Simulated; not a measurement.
### AlH3 (model cell, started as ReO3 type): the cell at rest

Symmetry: Pm-3m, No. 221, cubic system. Conventional cell: a = 3.412 Å, b = 3.412 Å, c = 3.412 Å, α = 90.00°, β = 90.00°, γ = 90.00°. Nearest to Al lie 6 H at 1.71 Å. Nearest to H lie 2 Al at 1.71 Å. Farther neighbours are not listed.

| Quantity | Value |
| --- | --- |
| method | DFT PBEsol, scalar-relativistic, plane waves, PAW |
| program | unnamed code |
| settings of one run | cutoff 420 eV, 12×12×12 k-mesh, fixed occupations |
| cost | 4 runs, 4.3 s in all on 4 threads of Arm Neoverse V2, shared host (the runs of this entry) |
| notes | The structure was built from a prototype and need not be the compound’s stable phase. The starting cell was built on a prototype and not taken from a measurement, so the phase need not exist. |
| space group after relaxation (within 0.01 Å) | Pm-3m |
| lattice constant a | 3.412 Å |
| lattice constant b | 3.412 Å |
| lattice constant c | 3.412 Å |
| volume per atom | 9.93 Å³ |
| gap on the k-mesh | 0.498 eV |

The forces vanish by symmetry and the pressure is -0.001 GPa, within the tolerances set. The cell now holds 9.93 Å³/atom. The relaxation keeps the symmetry of its start, so it says nothing on stability against lower symmetry.

[Hosts, paths, dates, database ids (printed as entryN), source tags and the programs' standing remarks are cut or masked in the printed files.]
